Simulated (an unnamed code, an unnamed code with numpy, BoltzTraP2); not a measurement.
**Strain and the band edges of KCaI3 (invented, perovskite type)**

Aim: how do the band edges of KCaI3 (invented, perovskite type) move and split under small strains? The cell was relaxed beforehand at this level; its volume lies 15.3 % under that of the starting entry.

Main program and level: unnamed code; DFT PBEsol, scalar-relativistic, plane waves, PAW.

Most raw output is cut from this account.

## (1) The starting structure

The structure is cubic, space group Pm-3m (No. 221). The conventional cell has a = 6.054 Å, b = 6.054 Å, c = 6.054 Å, α = 90.00°, β = 90.00°, γ = 90.00°. K has 12 I at 4.28 Å nearest. Nearest to Ca lie 6 I at 3.03 Å. Nearest to I lie 2 Ca at 3.03 Å and 4 K at 4.28 Å. Farther neighbours and most contacts between anions are not listed.

## (2) Tight relaxation

The runs that follow take small differences, which need a base closer to rest than an ordinary relaxation gives.

input.yaml

```yaml
crystal:
  lattice:
    - [6.0542562069, 0.0, 0.0]
    - [0.0, 6.0542562069, 0.0]
    - [0.0, 0.0, 6.0542562069]
  atoms:
    - { symbol: K, position: [0.0, 0.0, 0.0] }
    - { symbol: Ca, position: [0.5, 0.5, 0.5] }
    - { symbol: I, position: [0.5, 0.5, 0.0] }
    - { symbol: I, position: [0.5, 0.0, 0.5] }
    - { symbol: I, position: [0.0, 0.5, 0.5] }
kpoints:
  mp_grid: { grid: [4, 4, 4] }
hamiltonian:
  xc: pbesol
scf:
  occupations: { method: fixed }
output:
  forces: true
  stress: true
  eigenvalues: true
relax:
  adjacent_minimum: "off"
  f_tol: 0.001
  max_steps: 60
  cell: { stress_tol: 0.01 }
```

On the command line:

```
dft run input.yaml --threads 4 --pin off --max-ram 9216MiB --backend cpu --events-out ev --progress --plain --runs-dir out
```

The job ended after 1.4 s (4 threads of AMD EPYC 9R45, shared host; peak memory 0.68 GiB).

Little changed from the start: no atom moved by 0.005 Å and no cell edge by 0.1 %.

Numbers from this step:

```yaml
free_energy: -25614.0333 eV
pressure: -0.004034 GPa
energy_per_atom: -5122.8067 eV
volume_per_atom: 44.38 Å³
vbm_k: -0.5, -0.5, -0.5
cbm_k: 0, 0, 0
gap_on_the_ground_state_mesh: 3.209 eV
direct_gap_on_the_ground_state_mesh: 3.545 eV
```

## (3) Curvature at the band edges

Central differences along 13 directions give the curvature at each extremum. Two step lengths are used, which the caption names.

input.yaml, the sections that differ from step 2:

```yaml
scf:
  occupations: { method: gaussian, width: 0.01 }
  n_extra_bands: 11
output:
  eigenvalues: true
  eigenstates:
    kpoints:
      - [0.0, 0.0, 0.0]
      - [0.007708518, 0.0, 0.0]
      - [0.0, 0.007708518, 0.0]
      - [0.0, 0.0, 0.007708518]
      - [0.005450746, 0.005450746, 0.0]
      - [0.005450746, -0.005450746, 0.0]
      - [0.005450746, 0.0, 0.005450746]
      - [0.005450746, 0.0, -0.005450746]
      [... 204 more points cut here ...]
checkpoint:
  read: start.run
  write: ck
  compress: false
  write_wavefunctions: false
  write_every: 100000
# crystal, kpoints, hamiltonian: as in step 2
# relax: removed
```

Wall time 6.5 s (4 threads); peak memory 1.3 GiB.

This step gave:

```yaml
gap: 3.209 eV
least_direct_gap_at_the_extrema: 3.545 eV
```

Principal masses from central differences at 0.008 and 0.03 1/Å; none where several bands meet, where no mass tensor could be fitted or where the gap at the point is too small for a parabola. Band extrema:

| band | point | k1 | k2 | k3 | valleys in the zone | degeneracy | E - E_VBM (eV) | direct gap there (eV) | m1 (m_e) | m2 (m_e) | m3 (m_e) | DOS mass of one valley (m_e) | conductivity mass (m_e) | non-parabolicity (1/eV) |
| --- | --- | --- | --- | --- | --- | --- | --- | --- | --- | --- | --- | --- | --- | --- |
| conduction | Γ | 0 | 0 | 0 | 1 | 1 | 3.209 | 3.545 | 0.364 | 0.364 | 0.364 | 0.364 | 0.364 | - |
| conduction | R | -0.5 | -0.5 | -0.5 | 1 | 1 | 3.807 | 3.807 | 0.549 | 0.549 | 0.549 | 0.549 | 0.549 | - |
| valence | R | -0.5 | -0.5 | -0.5 | 1 | 3 | 0 | 3.807 | - | - | - | - | - | - |
| valence | Γ | 0 | 0 | 0 | 1 | 3 | -0.3362 | 3.545 | - | - | - | - | - | - |

The refined gap is 3.209 eV, within a few meV of the value on the ground-state mesh. The valence top is threefold here, which spin–orbit coupling would split.

## (4) Strained cell: uniform, +0.5 %

Uniform scaling of the cell gives the volume potentials and the stiffness against it.

The cell differs from the one that the last finished run ended in (a 6.054 → 6.085 Å, b 6.054 → 6.085 Å, c 6.054 → 6.085 Å).

input.yaml

```yaml
crystal:
  lattice:
    - [6.0845274879, 0.0, 0.0]
    - [0.0, 6.0845274879, 0.0]
    - [0.0, 0.0, 6.0845274879]
  atoms:
    - { symbol: K, position: [0.0, 0.0, 0.0] }
    - { symbol: Ca, position: [0.5, 0.5, 0.5] }
    - { symbol: I, position: [0.5, 0.5, 0.0] }
    - { symbol: I, position: [0.5, 0.0, 0.5] }
    - { symbol: I, position: [0.0, 0.5, 0.5] }
kpoints:
  mp_grid: { grid: [4, 4, 4] }
hamiltonian:
  xc: pbesol
scf:
  occupations: { method: gaussian, width: 0.01 }
  n_extra_bands: 9
output:
  forces: true
  stress: true
  eigenvalues: true
  eigenstates: { kpoints: [[0.0, 0.0, 0.0], [0.5, 0.5, 0.5], [0.5, 0.5, 0.5]] }
  write_potential: true
  volumetric_format: npy
```

Wall time 0.94 s (4 threads); peak memory 0.67 GiB; 3.2 s of CPU time.

From the run's Fermi level; bands 1 to 35 are filled. Levels at the listed points:

| k1 | k2 | k3 | band 33 (eV) | band 34 (eV) | band 35 (eV) | band 36 (eV) | band 37 (eV) | band 38 (eV) |
| --- | --- | --- | --- | --- | --- | --- | --- | --- |
| 0 | 0 | 0 | -1.938 | -1.938 | -1.938 | 1.603 | 2.038 | 2.038 |
| 0.5 | 0.5 | 0.5 | -1.603 | -1.603 | -1.603 | 2.219 | 3.672 | 3.672 |
| 0.5 | 0.5 | 0.5 | -1.603 | -1.603 | -1.603 | 2.219 | 3.672 | 3.672 |

The pressure is -0.25 GPa.

The run ends at a pressure of -0.25 GPa.

## (5) Strained cell: uniform, -0.5 %

The opposite sign, so that central differences cancel the even orders.

The cell differs from the one that the last finished run ended in (a 6.085 → 6.024 Å, b 6.085 → 6.024 Å, c 6.085 → 6.024 Å).

Changes to input.yaml since step 4:

```diff
@@ -2,5 +2,5 @@
   lattice:
-    - [6.0845274879, 0.0, 0.0]
-    - [0.0, 6.0845274879, 0.0]
-    - [0.0, 0.0, 6.0845274879]
+    - [6.0239849259, 0.0, 0.0]
+    - [0.0, 6.0239849259, 0.0]
+    - [0.0, 0.0, 6.0239849259]
   atoms:
```

It took 0.99 s on 4 threads; peak memory 0.66 GiB; 3.4 s of CPU time.

From the run's Fermi level; bands 1 to 35 are filled. Levels at the listed points:

| k1 | k2 | k3 | band 33 (eV) | band 34 (eV) | band 35 (eV) | band 36 (eV) | band 37 (eV) | band 38 (eV) |
| --- | --- | --- | --- | --- | --- | --- | --- | --- |
| 0 | 0 | 0 | -1.943 | -1.943 | -1.943 | 1.605 | 2.001 | 2.001 |
| 0.5 | 0.5 | 0.5 | -1.605 | -1.605 | -1.605 | 2.185 | 3.692 | 3.692 |
| 0.5 | 0.5 | 0.5 | -1.605 | -1.605 | -1.605 | 2.185 | 3.692 | 3.692 |

The pressure is 0.26 GPa.

The run ends at a pressure of 0.26 GPa.

## (6) Strained cell: along z, +0.5 %

A stretch along z lowers the symmetry: it can split degenerate edges and shift valleys on the z axis against those on x and y.

The cell differs from the one that the last finished run ended in (a 6.024 → 6.054 Å, b 6.024 → 6.054 Å, c 6.024 → 6.085 Å).

Changes to input.yaml since step 5:

```diff
@@ -2,5 +2,5 @@
   lattice:
-    - [6.0239849259, 0.0, 0.0]
-    - [0.0, 6.0239849259, 0.0]
-    - [0.0, 0.0, 6.0239849259]
+    - [6.0542562069, 0.0, 0.0]
+    - [0.0, 6.0542562069, 0.0]
+    - [0.0, 0.0, 6.0845274879]
   atoms:
```

Elapsed: 1.4 s, on 4 threads; peak memory 0.7 GiB; 4.9 s of CPU time.

From the run's Fermi level; bands 1 to 35 are filled. Levels at the listed points:

| k1 | k2 | k3 | band 33 (eV) | band 34 (eV) | band 35 (eV) | band 36 (eV) | band 37 (eV) | band 38 (eV) |
| --- | --- | --- | --- | --- | --- | --- | --- | --- |
| 0 | 0 | 0 | -1.944 | -1.944 | -1.943 | 1.6 | 2.02 | 2.023 |
| 0.5 | 0.5 | 0.5 | -1.612 | -1.612 | -1.6 | 2.204 | 3.669 | 3.678 |
| 0.5 | 0.5 | 0.5 | -1.612 | -1.612 | -1.6 | 2.204 | 3.669 | 3.678 |

At this level the gap is 3.20 eV on the k-mesh of the self-consistent run, which can miss the band edges.

## (7) Strained cell: along z, -0.5 %

The cell differs from the one that the last finished run ended in (c 6.085 → 6.024 Å).

Changes to input.yaml since step 6:

```diff
@@ -4,3 +4,3 @@
     - [0.0, 6.0542562069, 0.0]
-    - [0.0, 0.0, 6.0845274879]
+    - [0.0, 0.0, 6.0239849259]
   atoms:
```

The job ended after 1.3 s (4 threads; peak memory 0.7 GiB; 4.7 s of CPU time).

From the run's Fermi level; bands 1 to 35 are filled. Levels at the listed points:

| k1 | k2 | k3 | band 33 (eV) | band 34 (eV) | band 35 (eV) | band 36 (eV) | band 37 (eV) | band 38 (eV) |
| --- | --- | --- | --- | --- | --- | --- | --- | --- |
| 0 | 0 | 0 | -1.944 | -1.943 | -1.943 | 1.603 | 2.011 | 2.011 |
| 0.5 | 0.5 | 0.5 | -1.614 | -1.603 | -1.603 | 2.195 | 3.681 | 3.681 |
| 0.5 | 0.5 | 0.5 | -1.614 | -1.603 | -1.603 | 2.195 | 3.681 | 3.681 |

The run ends at a pressure of 0.08 GPa.

## (8) Strained cell: shear along [111], +0.5 %

A shear along [111] gives the trigonal potential and C44.

The cell differs from the one that the last finished run ended in (c 6.024 → 6.054 Å, α 90.0 → 89.4°, β 90.0 → 89.4°, γ 90.0 → 89.4°).

Changes to input.yaml since step 7:

```diff
@@ -2,5 +2,5 @@
   lattice:
-    - [6.0542562069, 0.0, 0.0]
-    - [0.0, 6.0542562069, 0.0]
-    - [0.0, 0.0, 6.0239849259]
+    - [6.0542562069, 0.030271281, 0.030271281]
+    - [0.030271281, 6.0542562069, 0.030271281]
+    - [0.030271281, 0.030271281, 6.0542562069]
   atoms:
```

Wall time 1.1 s (4 threads); peak memory 0.68 GiB; 3.9 s of CPU time.

From the run's Fermi level; bands 1 to 35 are filled. Levels at the listed points:

| k1 | k2 | k3 | band 33 (eV) | band 34 (eV) | band 35 (eV) | band 36 (eV) | band 37 (eV) | band 38 (eV) |
| --- | --- | --- | --- | --- | --- | --- | --- | --- |
| 0 | 0 | 0 | -1.975 | -1.921 | -1.921 | 1.601 | 2.017 | 2.017 |
| 0.5 | 0.5 | 0.5 | -1.609 | -1.601 | -1.601 | 2.202 | 3.658 | 3.658 |
| 0.5 | 0.5 | 0.5 | -1.609 | -1.601 | -1.601 | 2.202 | 3.658 | 3.658 |

The run ends at a pressure of 0.00 GPa.

## (9) Strained cell: shear along [111], -0.5 %

The cell differs from the one that the last finished run ended in (α 89.4 → 90.6°, β 89.4 → 90.6°, γ 89.4 → 90.6°).

Changes to input.yaml since step 8:

```diff
@@ -2,5 +2,5 @@
   lattice:
-    - [6.0542562069, 0.030271281, 0.030271281]
-    - [0.030271281, 6.0542562069, 0.030271281]
-    - [0.030271281, 0.030271281, 6.0542562069]
+    - [6.0542562069, -0.030271281, -0.030271281]
+    - [-0.030271281, 6.0542562069, -0.030271281]
+    - [-0.030271281, -0.030271281, 6.0542562069]
   atoms:
```

Elapsed: 1.1 s, on 4 threads; peak memory 0.68 GiB.

From the run's Fermi level; bands 1 to 35 are filled. Levels at the listed points:

| k1 | k2 | k3 | band 33 (eV) | band 34 (eV) | band 35 (eV) | band 36 (eV) | band 37 (eV) | band 38 (eV) |
| --- | --- | --- | --- | --- | --- | --- | --- | --- |
| 0 | 0 | 0 | -1.956 | -1.956 | -1.908 | 1.6 | 2.018 | 2.02 |
| 0.5 | 0.5 | 0.5 | -1.607 | -1.607 | -1.6 | 2.201 | 3.633 | 3.706 |
| 0.5 | 0.5 | 0.5 | -1.607 | -1.607 | -1.6 | 2.201 | 3.633 | 3.706 |

The run ends at a pressure of 0.00 GPa.

## (10) Deformation potentials

Levels of different cells share no zero. Differences between bands need none; single edges are taken against the potential at the nuclei and a deep semicore band.

This step: DFT PBEsol, scalar-relativistic, plane waves, PAW (unnamed code with numpy post-processing).

Numbers from this step:

```
bulk modulus                            : 17 GPa
conduction volume potential             : -1.486 eV, from the deepest semicore band
valence volume potential                : -1.346 eV, from the deepest semicore band
C11                                     : 38.3 GPa
C12                                     : 6.4 GPa
C44                                     : 4.7 GPa
effective acoustic potentials           : 1.49 eV, electrons, as the scattering model takes them: the volume part, with a shear part where a uniaxial potential or b and d were obtained; below cubic symmetry the r.m.s. over the strain directions that were run, each counted once
volume deformation potential of the gap : -0.14 eV, dE_gap/dlnV
pressure coefficient of the gap         : 8.2 meV/GPa
```

Central differences at +-0.005; hydro per unit volume strain; trig: xy = yz = xz; mean over a degenerate set; potential at the nuclei: smooth potential under a Gaussian of 0.2 Å, mean over atoms; neither reference gives absolute potentials. Deformation, by row:

| strain | band | point | kx (Å⁻¹) | ky (Å⁻¹) | kz (Å⁻¹) | dE/d(strain), from the electrostatic potential at the nuclei (eV) | the same from the deepest semicore band (eV) | lowest branch less the mean (eV) | highest branch less the mean (eV) |
| --- | --- | --- | --- | --- | --- | --- | --- | --- | --- |
| hydro | conduction | Γ | 0 | 0 | 0 | 0.075 | -1.486 | - | - |
| hydro | conduction | R | -0.519 | -0.519 | -0.519 | 1.29 | -0.271 | - | - |
| hydro | valence | R | -0.519 | -0.519 | -0.519 | 0.215 | -1.346 | 0 | 0 |
| zz | conduction | Γ | 0 | 0 | 0 | 0.078 | -1.726 | - | - |
| zz | conduction | R | -0.519 | -0.519 | -0.519 | 1.292 | -0.512 | - | - |
| zz | valence | R | -0.519 | -0.519 | -0.519 | 0.217 | -1.587 | -0.757 | 1.515 |
| trig | conduction | Γ | 0 | 0 | 0 | 0.003 | 0.005 | - | - |
| trig | conduction | R | -0.519 | -0.519 | -0.519 | -0.002 | 0 | - | - |
| trig | valence | R | -0.519 | -0.519 | -0.519 | -0.003 | -0.001 | -1.015 | 0.508 |

One per cent more volume, by uniform scaling, moves the gap of 3.21 eV by -1 meV.

## (11) Results

- bulk modulus: 17 GPa
- conduction volume potential: -1.486 eV, from the deepest semicore band
- valence volume potential: -1.346 eV, from the deepest semicore band
- C11: 38.3 GPa
- C12: 6.4 GPa
- C44: 4.7 GPa
- effective acoustic potentials: 1.49 eV, electrons, as the scattering model takes them: the volume part, with a shear part where a uniaxial potential or b and d were obtained; below cubic symmetry the r.m.s. over the strain directions that were run, each counted once
- volume deformation potential of the gap: -0.14 eV, dE_gap/dlnV
- pressure coefficient of the gap: 8.2 meV/GPa

The gap changes by -0.14 eV per unit of uniform volume strain, and by 8 meV per GPa of hydrostatic pressure. The gap hardly moves with uniform scaling of the cell. Differences between bands need no reference. Shifts of a single edge depend on the reference, and neither one used here is absolute. Spin–orbit coupling is left out, which can shift and split bands of the heavier elements. The structure was built on a prototype and is not known to exist; its stability against other structures was not tested. A zone-centre mode is imaginary: this structure is unstable and would distort.

[Launcher and loader lines and one remark on files are left out of these logs.]

[Logs are printed without paths, hosts, clocks, repeated set-up lines and the standing remarks that a program may print on its own settings, such as how far it seeks lower states.]

[Hosts, paths, dates, database ids (printed as entryN), source tags and the programs' standing remarks are cut or masked in the printed files.]
